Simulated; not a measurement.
## A hypothetical structure for TiMn6Sb

This structure for TiMn6Sb is made up. Its elements were placed in a known structure type with a cell scaled to their sizes. What cell does the guess relax to, and how far off was it?

Method: DFT, PBE, plane-wave PAW, files of the set soft_1, scalar-relativistic, ferromagnetic start, cell and ions relaxed at zero pressure; PAW set soft_1.

## Step 1: Set-up

The structure is orthorhombic, space group Amm2 (No. 38). Conventional cell: a = 4.297 Å, b = 5.691 Å, c = 9.261 Å, α = 90.00°, β = 90.00°, γ = 90.00°. Sb has 2 Ti at 2.62 Å and 10 Mn at 2.66 to 2.85 Å nearest. Nearest to Mn lie 10 Mn at 2.65 to 2.76 Å and 2 Sb at 2.85 Å. Nearest to Mn lie 8 Mn at 2.62 to 2.88 Å and 2 Sb at 2.66 to 2.77 Å and 2 Ti at 2.69 Å. Nearest to Mn lie 10 Mn at 2.65 to 2.75 Å and 2 Ti at 2.85 Å. Nearest to Mn lie 2 Ti at 2.60 to 2.83 Å and 7 Mn at 2.62 to 2.75 Å and 2 Sb at 2.78 Å. Nearest to Ti lie 10 Mn at 2.60 to 2.85 Å and 2 Sb at 2.62 Å. Farther neighbours are not listed.

## Step 2: Relaxation of the guess

The guessed cell has no reason to be at equilibrium. It is relaxed with the atoms, within the space group of the guess.

File input.yaml:

```yaml
crystal:
  lattice:
    - [4.297, 0.0, 0.0]
    - [0.0, 2.8455, 4.6305]
    - [0.0, -2.8455, 4.6305]
  atoms:
    - { symbol: Sb, position: [0.5, 0.6739, 0.6739] }
    - { symbol: Mn, position: [0.5, 0.17, 0.17], spin: 4.0 }
    - { symbol: Mn, position: [0.5, 0.663, 0.1684], spin: 4.0 }
    - { symbol: Mn, position: [0.5, 0.1684, 0.663], spin: 4.0 }
    - { symbol: Mn, position: [0.0, 0.3381, 0.3381], spin: 4.0 }
    - { symbol: Mn, position: [0.0, 0.8445, 0.3117], spin: 4.0 }
    - { symbol: Mn, position: [0.0, 0.3117, 0.8445], spin: 4.0 }
    - { symbol: Ti, position: [0.0, 0.8367, 0.8367], spin: 1.0 }
magnetization:
  spin_polarized: true
kpoints:
  mp_grid: { grid: [6, 6, 6] }
scf:
  occupations: { method: fermi_dirac, width: 0.05 }
hamiltonian:
  xc: pbe
  pseudopotentials: { kind: paw, paw: { folder: soft_1 } }
relax:
  f_tol: 0.015
  max_steps: 70
  cell: {}
output:
  forces: true
  stress: true
```

Launch:

```bash
$ dft run input.yaml --threads 4 --pin off --max-ram 10240MiB --backend cpu --events-out ev --progress --plain --runs-dir out
```

Numbers of over 12 decimals in the logs are rounded to 6 here.

The program printed:

```text
Engine: dft, aarch64-unknown-linux-gnu
Pseudopotentials: kind: paw
Pseudopotential: Sb, paw, valence charge 15, recommended cutoff 420 eV (normal), soft_1/Sb.paw
Pseudopotential: Mn, paw, valence charge 15, recommended cutoff 420 eV (normal), soft_1/Mn.paw
Pseudopotential: Ti, paw, valence charge 12, recommended cutoff 420 eV (normal), soft_1/Ti.paw
Functional definition: PBE
  parameter kappa = 0.804
  parameter beta = 0.066725
  exchange = pbe_x(kappa = kappa, mu = beta*pi^2/3)
  correlation = pbe_c(beta = beta)
Crystal: 8 atoms, lattice volume = 113.235 Å³
Basis set: ecut = 420 eV, 2201 PW (Γ), exchange–correlation on 60×80×80 points (8 copies of the dense FFT grid, shifted against one another)
Bands: 86, of which v1, the nominal top of the filled ones, is band 59 counted from 1 (58 counted from 0)
Symmetry: 4 space group operations
Space group: Amm2 (ITA 38), of the structure as read, at distance tolerance 4.8e-5 Å
Magnetic group: BNS 38.187 (UNI 285), of the structure as read, at distance tolerance 4.8e-5 Å
k-points: 52 of 216 (time reversal used)
Non-local potential: Sb, projectors of the file, l = 0: 2, l = 1: 2, l = 2: 2, l = 3: 1
Non-local potential: Mn, projectors of the file, l = 0: 3, l = 1: 2, l = 2: 3, l = 3: 1
Non-local potential: Ti, projectors of the file, l = 0: 3, l = 1: 2, l = 2: 3, l = 3: 1
PAW form: soft (Blöchl's): semilocal exchange-correlation on the pseudo side does not see the compensation charge
PAW one-centre angular grid: Sb, 590 points (default); XC on 64 Gauss nodes
PAW one-centre angular grid: Mn, 590 points (default); XC on 64 Gauss nodes
PAW one-centre angular grid: Ti, 590 points (default); XC on 64 Gauss nodes
Initial density: superposition of atomic densities (chi_scale 0.1, normalization cell, long waves kept (reshape's long-wave potential 0.00 eV rms))
Starting moments: Σ|m| = 25 μB on 7 of 8 sites
Initial wavefunctions: pseudopotential atomic-orbital guess
Functional: x = pbe(κ = 0.804, μ = 0.219515), c = pbe(β = 0.066725)
SCF iter   1: F=—  HF=-32370.945828 eV  |F-HF|=—  |Δ(HF+E_count)|=         —  Δρ=4.40e-2 (↑4.18e-2 ↓4.40e-2)  dr2=7.93e0  dr2_m=1.30e0  M=20.572 μB ∫|m|=20.909 μB  β_m=0.30  ethr=3.10e-3  ⟨swp⟩=5.9  Hψ=31073  notcnv=0  defer=62
Mixer restart at iter 1: flushing history
preconditioner: auto → Kerker (q_TF=auto, 2.743 Å⁻¹)  [metal: Δε(μ)=0.001 eV  Ē_g=10.942 eV  σ=0.050 eV  W_gap=0.00  n_scr=44 (ndim 8)  ℏωp=27.3 eV  f_vac=0.000  D(μ)=6.35/eV (n_scr^D=58)]
spin=Collinear: Kerker preconditioning applied to the charge; magnetization (m = ρ↑ − ρ↓) channel mixes plain (no charge-response kernel on spin).
SCF iter   2: F=—  HF=-32372.219532 eV  |F-HF|=—  |Δ(HF+E_count)|=    1.27e0  Δρ=3.88e-2 (↑3.15e-2 ↓3.88e-2)  dr2=5.67e0  dr2_m=8.85e-1  M=20.099 μB ∫|m|=20.507 μB  β_m=0.54  ethr=3.10e-3  ⟨swp⟩=2.0  Hψ=11960  notcnv=0  defer=971
SCF iter   3: F=—  HF=-32374.803213 eV  |F-HF|=—  |Δ(HF+E_count)|=    2.58e0  Δρ=2.17e-2 (↑2.17e-2 ↓1.83e-2)  dr2=7.56e-1  dr2_m=3.54e-1  M=17.992 μB ∫|m|=19.166 μB  β_m=0.67  ethr=3.10e-3  ⟨swp⟩=2.7  Hψ=14325  notcnv=0  defer=971
SCF iter   4: F=—  HF=-32374.711251 eV  |F-HF|=—  |Δ(HF+E_count)|=   9.20e-2  Δρ=1.03e-2 (↑8.12e-3 ↓1.03e-2)  dr2=1.48e-1  dr2_m=5.82e-2  M=16.746 μB ∫|m|=18.575 μB  β_m=0.77  ethr=6.46e-4  ⟨swp⟩=3.0  Hψ=15185  notcnv=0  defer=998
SCF iter   5: F=—  HF=-32375.959255 eV  |F-HF|=—  |Δ(HF+E_count)|=         —  Δρ=7.72e-2 (↑7.72e-2 ↓5.93e-2)  dr2=3.25e-1  dr2_m=4.80e0  M=12.463 μB ∫|m|=14.265 μB  β_m=1.00  ethr=1.27e-4  ⟨swp⟩=2.1  Hψ=15749  notcnv=0  defer=998
Mixer restart at iter 5: flushing history
SCF iter   6: F=—  HF=-32375.225103 eV  |F-HF|=—  |Δ(HF+E_count)|=   7.34e-1  Δρ=2.60e-2 (↑2.60e-2 ↓1.07e-2)  dr2=3.54e-1  dr2_m=3.04e-1  M=13.565 μB ∫|m|=15.332 μB  β_m=0.77  ethr=4.27e-5  ⟨swp⟩=3.2  Hψ=19127  notcnv=0  defer=1029
SCF iter   7: F=—  HF=-32375.241816 eV  |F-HF|=—  |Δ(HF+E_count)|=   1.67e-2  Δρ=3.37e-2 (↑3.37e-2 ↓1.21e-2)  dr2=5.37e-1  dr2_m=4.88e-1  M=12.020 μB ∫|m|=13.677 μB  β_m=0.48  ethr=4.27e-5  ⟨swp⟩=3.0  Hψ=19406  notcnv=0  defer=1049
SCF iter   8: F=—  HF=-32375.076374 eV  |F-HF|=—  |Δ(HF+E_count)|=   1.65e-1  Δρ=1.01e-2 (↑1.01e-2 ↓4.84e-3)  dr2=3.66e-2  dr2_m=5.42e-2  M=12.521 μB ∫|m|=14.212 μB  β_m=0.78  ethr=4.27e-5  ⟨swp⟩=2.0  Hψ=16963  notcnv=0  defer=1043
SCF iter   9: F=—  HF=-32375.072937 eV  |F-HF|=—  |Δ(HF+E_count)|=   3.44e-3  Δρ=5.33e-3 (↑5.33e-3 ↓2.46e-3)  dr2=1.56e-2  dr2_m=1.33e-2  M=12.378 μB ∫|m|=14.046 μB  β_m=0.82  ethr=3.13e-5  ⟨swp⟩=2.5  Hψ=12794  notcnv=0  defer=1043
SCF iter  10: F=—  HF=-32375.068141 eV  |F-HF|=—  |Δ(HF+E_count)|=   4.80e-3  Δρ=1.35e-3 (↑1.35e-3 ↓6.10e-4)  dr2=2.49e-3  dr2_m=5.22e-4  M=12.475 μB ∫|m|=14.148 μB  β_m=0.74  ethr=1.34e-5  ⟨swp⟩=2.0  Hψ=15815  notcnv=0  defer=1040
SCF iter  11: F=—  HF=-32375.067896 eV  |F-HF|=—  |Δ(HF+E_count)|=   2.45e-4  Δρ=9.78e-4 (↑9.78e-4 ↓5.23e-4)  dr2=3.78e-4  dr2_m=5.15e-4  M=12.479 μB ∫|m|=14.158 μB  β_m=0.83  ethr=2.13e-6  ⟨swp⟩=2.0  Hψ=15846  notcnv=0  defer=1040
SCF iter  12: F=—  HF=-32375.067852 eV  |F-HF|=—  |Δ(HF+E_count)|=   4.38e-5  Δρ=5.19e-4 (↑5.19e-4 ↓2.30e-4)  dr2=1.21e-4  dr2_m=1.31e-4  M=12.465 μB ∫|m|=14.144 μB  β_m=0.83  ethr=3.23e-7  ⟨swp⟩=2.0  Hψ=13805  notcnv=0  defer=1039
SCF iter  13: F=—  HF=-32375.067826 eV  |F-HF|=—  |Δ(HF+E_count)|=   2.60e-5  Δρ=3.73e-4 (↑3.73e-4 ↓1.49e-4)  dr2=1.24e-4  dr2_m=5.41e-5  M=12.454 μB ∫|m|=14.133 μB  β_m=0.91  ethr=1.03e-7  ⟨swp⟩=2.0  Hψ=13525  notcnv=0  defer=1039
SCF iter  14: F=—  HF=-32375.067830 eV  |F-HF|=—  |Δ(HF+E_count)|=   3.30e-6  Δρ=3.57e-4 (↑3.57e-4 ↓1.29e-4)  dr2=5.90e-5  dr2_m=5.65e-5  M=12.459 μB ∫|m|=14.138 μB  β_m=0.87  ethr=1.03e-7  ⟨swp⟩=2.0  Hψ=14634  notcnv=0  defer=1039
SCF iter  15: F=—  HF=-32375.067807 eV  |F-HF|=—  |Δ(HF+E_count)|=   2.24e-5  Δρ=3.37e-5 (↑3.37e-5 ↓3.18e-5)  dr2=2.10e-6  dr2_m=6.27e-7  M=12.454 μB ∫|m|=14.132 μB  β_m=0.93  ethr=5.05e-8  ⟨swp⟩=2.0  Hψ=13600  notcnv=0  defer=1036
SCF iter  16: F=—  HF=-32375.067808 eV  |F-HF|=—  |Δ(HF+E_count)|=   7.18e-7  Δρ=1.51e-5 (↑7.66e-6 ↓1.51e-5)  dr2=3.96e-7  dr2_m=6.09e-8  M=12.453 μB ∫|m|=14.132 μB  β_m=0.97  ethr=1.79e-9  ⟨swp⟩=2.0  Hψ=14761  notcnv=0  defer=1036
SCF iter  17: F=—  HF=-32375.067808 eV  |F-HF|=—  |Δ(HF+E_count)|=   2.97e-8  Δρ=1.68e-5 (↑1.68e-5 ↓6.89e-6)  dr2=1.65e-7  dr2_m=1.29e-7  M=12.454 μB ∫|m|=14.133 μB  β_m=0.98  ethr=3.39e-10  ⟨swp⟩=2.0  Hψ=13285  notcnv=0  defer=1036
[...]
SCF iter  23: F=—  HF=-32377.001908 eV  |F-HF|=—  |Δ(HF+E_count)|=   1.93e-3  Δρ=8.99e-4 (↑8.11e-4 ↓8.99e-4)  dr2=1.10e-3  dr2_m=5.40e-4  M=-0.949 μB ∫|m|=7.283 μB  β_m=0.57  ethr=2.87e-6  ⟨swp⟩=2.0  Hψ=16552  notcnv=0  defer=278
SCF iter  24: F=—  HF=-32377.001811 eV  |F-HF|=—  |Δ(HF+E_count)|=   9.78e-5  Δρ=6.31e-4 (↑4.32e-4 ↓6.31e-4)  dr2=1.19e-4  dr2_m=2.39e-4  M=-0.965 μB ∫|m|=7.272 μB  β_m=0.63  ethr=9.37e-7  ⟨swp⟩=2.0  Hψ=13449  notcnv=0  defer=230
SCF iter  25: F=—  HF=-32377.001792 eV  |F-HF|=—  |Δ(HF+E_count)|=   1.83e-5  Δρ=2.86e-4 (↑2.00e-4 ↓2.86e-4)  dr2=3.57e-5  dr2_m=4.89e-5  M=-0.965 μB ∫|m|=7.274 μB  β_m=0.75  ethr=1.01e-7  ⟨swp⟩=2.0  Hψ=14627  notcnv=0  defer=223
SCF iter  26: F=—  HF=-32377.001820 eV  |F-HF|=—  |Δ(HF+E_count)|=         —  Δρ=2.66e-4 (↑2.66e-4 ↓1.13e-4)  dr2=4.39e-5  dr2_m=2.92e-5  M=-0.970 μB ∫|m|=7.269 μB  ethr=3.05e-8  ⟨swp⟩=2.0  Hψ=15184  notcnv=0  defer=218
Mixer restart at iter 26: flushing history
SCF iter  27: F=—  HF=-32377.001805 eV  |F-HF|=—  |Δ(HF+E_count)|=         —  Δρ=7.54e-7 (↑4.89e-7 ↓7.54e-7)  dr2=8.29e-10  dr2_m=1.97e-10  M=-0.966 μB ∫|m|=7.269 μB  β_m=0.75  ethr=2.17e-12  ⟨swp⟩=3.0  Hψ=22373  notcnv=0
SCF iter  28: F=—  HF=-32377.001805 eV  |F-HF|=—  |Δ(HF+E_count)|=  6.22e-10  Δρ=9.95e-7 (↑7.99e-7 ↓9.95e-7)  dr2=1.81e-9  dr2_m=3.80e-10  M=-0.966 μB ∫|m|=7.269 μB  β_m=0.58  ethr=1.00e-12  ⟨swp⟩=2.0  Hψ=16194  notcnv=0
SCF iter  29: F=—  HF=-32377.001805 eV  |F-HF|=—  |Δ(HF+E_count)|=  3.49e-10  Δρ=7.04e-7 (↑6.26e-7 ↓7.04e-7)  dr2=2.17e-11  dr2_m=4.10e-10  M=-0.966 μB ∫|m|=7.269 μB  β_m=0.79  ethr=1.00e-12  ⟨swp⟩=2.0  Hψ=14819  notcnv=0
SCF iter  30: F=—  HF=-32377.001805 eV  |F-HF|=—  |Δ(HF+E_count)|=  2.91e-11  Δρ=6.12e-7 (↑5.98e-7 ↓6.12e-7)  dr2=9.05e-12  dr2_m=3.40e-10  M=-0.966 μB ∫|m|=7.269 μB  β_m=0.89  ethr=1.00e-12  ⟨swp⟩=1.0  Hψ=8944  notcnv=0
SCF iter  31: F=—  HF=-32377.001805 eV  |F-HF|=—  |Δ(HF+E_count)|=  2.91e-11  Δρ=5.52e-7 (↑3.68e-7 ↓5.52e-7)  dr2=4.74e-10  dr2_m=1.06e-10  M=-0.966 μB ∫|m|=7.269 μB  β_m=0.60  ethr=1.00e-12  ⟨swp⟩=2.0  Hψ=11281  notcnv=0
SCF iter  32: F=—  HF=-32377.001805 eV  |F-HF|=—  |Δ(HF+E_count)|=  3.27e-11  Δρ=3.30e-7 (↑2.75e-7 ↓3.30e-7)  dr2=4.94e-11  dr2_m=7.80e-11  M=-0.966 μB ∫|m|=7.269 μB  β_m=0.80  ethr=1.00e-12  ⟨swp⟩=1.6  Hψ=9824  notcnv=0
SCF iter  33: F=—  HF=-32377.001805 eV  |F-HF|=—  |Δ(HF+E_count)|=  1.82e-11  Δρ=1.94e-7 (↑1.94e-7 ↓1.59e-7)  dr2=3.83e-11  dr2_m=2.32e-11  M=-0.966 μB ∫|m|=7.269 μB  β_m=0.77  ethr=1.00e-12  ⟨swp⟩=1.0  Hψ=8944  notcnv=0
SCF iter  34: F=—  HF=-32377.001805 eV  |F-HF|=—  |Δ(HF+E_count)|=  1.46e-11  Δρ=1.80e-7 (↑1.48e-7 ↓1.80e-7)  dr2=2.10e-11  dr2_m=2.19e-11  M=-0.966 μB ∫|m|=7.269 μB  β_m=0.88  ethr=1.00e-12  ⟨swp⟩=1.0  Hψ=8944  notcnv=0
SCF iter  35: F=—  HF=-32377.001805 eV  |F-HF|=—  |Δ(HF+E_count)|=  2.18e-11  Δρ=1.06e-7 (↑1.06e-7 ↓7.21e-8)  dr2=7.95e-12  dr2_m=6.32e-12  M=-0.966 μB ∫|m|=7.269 μB  β_m=0.81  ethr=1.00e-12  ⟨swp⟩=1.0  Hψ=8944  notcnv=0
SCF iter  36: F=-32377.001805 eV  HF=-32377.001805 eV  |F-HF|=6.18e-11  |Δ(HF+E_count)|=  1.09e-11  Δρ=1.11e-7 (↑1.11e-7 ↓1.11e-7)  dr2=6.30e-11  dr2_m=2.63e-13  M=-0.966 μB ∫|m|=7.269 μB  ethr=1.00e-12  ⟨swp⟩=2.0  Hψ=24214  notcnv=0
the starting moments were not kept: 3 of 7 ended reversed and 2 kept their direction, counting a site from 0.1 μB. The largest reversed, site 1 (counted from 0, in the order of the report's site_moments_mub), started with +4.0 μB and closes at -1.9e0 μB in its sphere. The net magnetisation is 9.6e-1 μB in size, at most 0.1 of the 25 μB that the starting moments add up to as vectors.
SCF 16 converged in 36 iterations: F = -32377.001805 eV  dr2 = 6.30e-11
relax step  16: F+E_penalty+E_count = -32377.00180454 eV  Δ(F+E_penalty+E_count) = -4.655e-6 eV  max|allowed force component| = 1.356e-3 eV/Å  Δτ_max = 0.0000 Å  P = +0.000 GPa  Ω = 102.394 Å³  stress off target by 8.73e-3 GPa  SCF on the basis re-selected at this cell (its energy is not comparable with the rows above)  (36 SCF iters)
basis re-selected at this cell: Δ(F+E_penalty+E_count) = -4.655e-6 eV, ΔP = +0.000 GPa vs the last step (what re-selecting the basis moved, of the pressure what is left beyond the Pulay correction that the steps carried, after the strain that the cell walked since its last selection, with what the two solves' SCF thresholds leave and, on support functions, any second-order correction that the steps lacked; it is no m [...]
an SCF from ferrimagnetic starting moments (0.00, -4.00, 4.00, -4.00, 4.00, 4.00, 4.00, 1.00 Bohr magnetons, atom by atom) was not made, so that it is not known whether that order lies lower: the deck asks for what bars it, or types moments that do (magnetization.spin_polarized, in the input reference, names some of the keys), or the run goes by scf.lower_state_search: light, the default, which as a rule tries one only behind a close that has lost an order of both signs, or on which an open d or half-filled 4f shell of a PAW file has lost a moment that was set nearer to Hund's than to what is left; [rest of the remark cut]
SCF converged after 36 iterations
Magnetization: -0.9663 μB (58.0168 up, 58.9832 down)
Absolute magnetization: 7.4881 μB (∫|ρ↑−ρ↓|, with the PAW one-centre terms)
Spin contamination: 2.6441 ħ² per cell (⟨S²⟩ above its minimum at these occupations)
Per-site moments (μB) at R_I (Å): [(0.017393, 1.048961), (-1.939504, 1.027386), (-0.917206, 1.037676), (-0.917206, 1.037676), (2.524779, 1.023507), (0.022215, 1.023507), (0.022215, 1.023507), (0.158976, 1.025403)]
Free energy (F): -32377.001805 eV
Harris-Foulkes:  -32377.001805 eV  (|F-HF|=6.18e-11)
Internal energy: -32376.938978 eV  (E = F + TS)
E sigma→0 (E₀):  -32376.970391 eV
Entropy (-TS):   -0.062827 eV (-7.853 meV/atom)
Fermi energy:    18.251347 eV
--- Per-component energies (eV) ---
  E_band       = -1261.829334
  E_kinetic    = 2374.643692
  E_local      = -13486.797916  (includes V_loc(G=0)·N_el)
  E_nonlocal   = 3188.583049
  E_hartree    = 5186.823405
  E_xc         = -878.367447
  E_vxc        = -1085.579739  (∫ρ·V_xc dr)
  E_paw        = -13546.598955  (= ΣΔE_a)
  E_vpaw       = -2626.325874  (= ΣTr[D̂ρ^β])
  E_aug_tail   = 0.000696  (compensation charges beyond the density's cutoff)
  E_ewald      = -15215.225501
  E_smearing   = -0.062827  (= −TS)
  E_closure    = -0.000000  (closes the sum)
  Σ components = -32377.001805   (vs F -32377.001805, Δ=0.00e0)
--- Forces (eV/Å), atoms counted from 1 ---
  atom   1  Sb    -0.00000000     0.00000000    -0.00135631
  atom   2  Mn     0.00000000    -0.00000000     0.00107865
  atom   3  Mn     0.00000000     0.00012714     0.00043575
  atom   4  Mn    -0.00000000    -0.00012714     0.00043575
  atom   5  Mn    -0.00000000     0.00000000    -0.00122403
  atom   6  Mn     0.00000000     0.00050300    -0.00009162
  atom   7  Mn     0.00000000    -0.00050300    -0.00009162
  atom   8  Ti     0.00000000     0.00000000     0.00081329
  max |Σ_I F_I| component: 1.34e-7 eV/Å
--- Stress (GPa, compression-positive) ---
        0.004603      -0.000000      -0.000000
       -0.000000       0.004560       0.000000
       -0.000000       0.000000      -0.008735
  P = ⅓ Tr σ = 0.0001 GPa (0.001 kbar)
--- Relaxed structure (14 steps of the walk, 13 accepted, 2 SCFs on fresh bases) ---
  F+E_penalty+E_count = -32377.00180454 eV   max|allowed force component| = 1.356e-3 eV/Å   (the final SCF, on the basis selected at the relaxed cell)
  cell:  # Å, volume = 102.3943 Å³
    - [4.124910, 0.0, 0.0]
    - [0.0, 2.962095, 4.190174]
    - [0.0, -2.962095, 4.190174]
  atoms:
    - { symbol: Sb, position: [0.5, 0.631751, 0.631751] }
    - { symbol: Mn, position: [0.5, 0.128049, 0.128049] }
    - { symbol: Mn, position: [0.5, 0.623381, 0.139044] }
    - { symbol: Mn, position: [0.5, 0.139044, 0.623381] }
    - { symbol: Mn, position: [0, 0.366031, 0.366031] }
    - { symbol: Mn, position: [0, 0.885698, 0.356671] }
    - { symbol: Mn, position: [0, 0.356671, 0.885698] }
    - { symbol: Ti, position: [0, 0.875675, 0.875675] }
```

Run time: 20 min. Hardware: 4 threads of Arm Neoverse V1, shared host; peak memory 1.3 GiB.

The steps of the relaxation:

```tsv
step	energy less that of the first step (eV)	largest force component (eV/Å)	pressure (GPa)	volume (Å³)
1	0.0000	2.6064	-4.87	113.24
2	-1.2309	1.1625	0.95	107.65
3	-1.3236	0.2976	-0.26	108.46
4	-1.3583	0.3857	0.49	107.18
5	-1.3891	0.1534	-0.23	107.41
6	-1.4556	0.5257	-1.59	106.68
7	-1.7885	0.7079	-2.81	104.72
8	-1.6792	0.6491	4.87	101.11
9	-1.9202	0.2381	-1.01	103.14
10	-1.9364	0.1503	1.20	101.68
11	-1.9456	0.0249	-0.23	102.50
12	-1.9462	0.0117	-0.01	102.38
13	-1.9462	0.0040	-0.01	102.38
14*	-1.9340	0.0043	0.03	102.38
15	-1.9340	0.0014	0.00	102.39
16*	-1.9340	0.0014	0.00	102.39
```

Relaxation steps marked * repeat the geometry before them on a plane-wave basis chosen anew for their cell, so energy and pressure can jump there. Relaxation step 8 was tried and not accepted.

The run keeps the 4 symmetry operations that it works with, so distortions that break them were not tested.

```tsv
conventional cell, symmetrised	before	after	change
a (Å)	4.297	4.125	-4.0 %
b (Å)	5.691	5.924	+4.1 %
c (Å)	9.261	8.380	-9.5 %
volume (Å³/atom)	14.15	12.80	-9.6 %
```

The atoms that moved most (Å, as changes of fractional coordinates times the final cell):

```tsv
atom	dx	dy	dz	length
Mn7	0.000	0.011	0.361	0.361
Mn6	0.000	-0.011	0.361	0.361
Sb1	0.000	0.000	-0.353	0.353
Mn2	0.000	0.000	-0.352	0.352
Ti8	0.000	0.000	0.327	0.327
Mn3	0.000	-0.030	-0.289	0.291
Mn4	0.000	0.030	-0.289	0.291
Mn5	0.000	0.000	0.234	0.234
```

The relaxed structure:

```cif
data_structure
_symmetry_space_group_name_H-M 'P 1'
_symmetry_Int_Tables_number 1
_cell_length_a 4.1249
_cell_length_b 5.1314
_cell_length_c 5.1314
_cell_angle_alpha 70.514
_cell_angle_beta 90.000
_cell_angle_gamma 90.000
_cell_volume 102.39
loop_
_atom_site_label
_atom_site_type_symbol
_atom_site_fract_x
_atom_site_fract_y
_atom_site_fract_z
_atom_site_occupancy
Sb1 Sb 0.50000 0.63175 0.63175 1
Mn2 Mn 0.50000 0.12805 0.12805 1
Mn3 Mn 0.50000 0.62338 0.13904 1
Mn4 Mn 0.50000 0.13904 0.62338 1
Mn5 Mn 0.00000 0.36603 0.36603 1
Mn6 Mn 0.00000 0.88570 0.35667 1
Mn7 Mn 0.00000 0.35667 0.88570 1
Ti8 Ti 0.00000 0.87568 0.87568 1
```

This step gave:

```yaml
free_energy: -32377.0018 eV
energy_at_zero_smearing: -32376.9704 eV
smearing_term_ts: 0.06283 eV
fermi_energy: 18.25 eV
magnetization: -0.9663 μB
absolute_magnetization: 7.488 μB
site_moments: 0.01739, -1.940, -0.9172, -0.9172, 2.525, 0.02221, 0.02221, 0.1590 μB
electrons: 117
symmetry_operations: 4
pressure: 1.43e-4 GPa
```

Site moment by atom:

```tsv
atom	site moment (μB)
Sb1	0.02
Mn2	-1.94
Mn3	-0.92
Mn4	-0.92
Mn5	2.52
Mn6	0.02
Mn7	0.02
Ti8	0.16
```

The shortest distance of each pair, which need not be the same contact before and after:

```tsv
pair	guess (Å)	relaxed (Å)
Mn–Mn	2.625	2.481
Mn–Ti	2.601	2.486
Mn–Sb	2.661	2.543
Sb–Ti	2.625	2.904
Sb–Sb	4.297	4.125
```

The relaxation ends with a largest force component of 0.0014 eV/Å and a pressure of 0.00 GPa.

## Step 3: Summary of results

```
space group, relaxed : Amm2
conventional cell    : a = 4.125, b = 5.924, c = 8.380 Å; α = 90.0°, β = 90.0°, γ = 90.0°
volume per atom      : 12.80 Å³ (guess 14.15)
total moment         : 0.97 μB in the cell of 8 atoms
```

What this shows: TiMn6Sb relaxes to Amm2 with a = 4.125, b = 5.924 and c = 8.380 Å. The guessed volume was 11 % too large. The space group Amm2 was held in the relaxation, so the end point is a stationary structure within it and may be a saddle against distortions or other arrangements. The input starts from parallel moments, and no other start was typed; the run left that order, and the end state is ferrimagnetic. Mesh and cutoff weren't tested. Spin-orbit coupling is left out, which can matter for elements this heavy. No dispersion term is used, so weakly bound directions may come out too long. Nothing here tests whether the compound is stable against decomposition.

[Logs are printed without paths, hosts, clocks, repeated set-up lines and the standing remarks that a program may print on its own settings, such as how far it seeks lower states.]

[Hosts, paths, dates, database ids (printed as entryN), source tags and the programs' standing remarks are cut or masked in the printed files.]
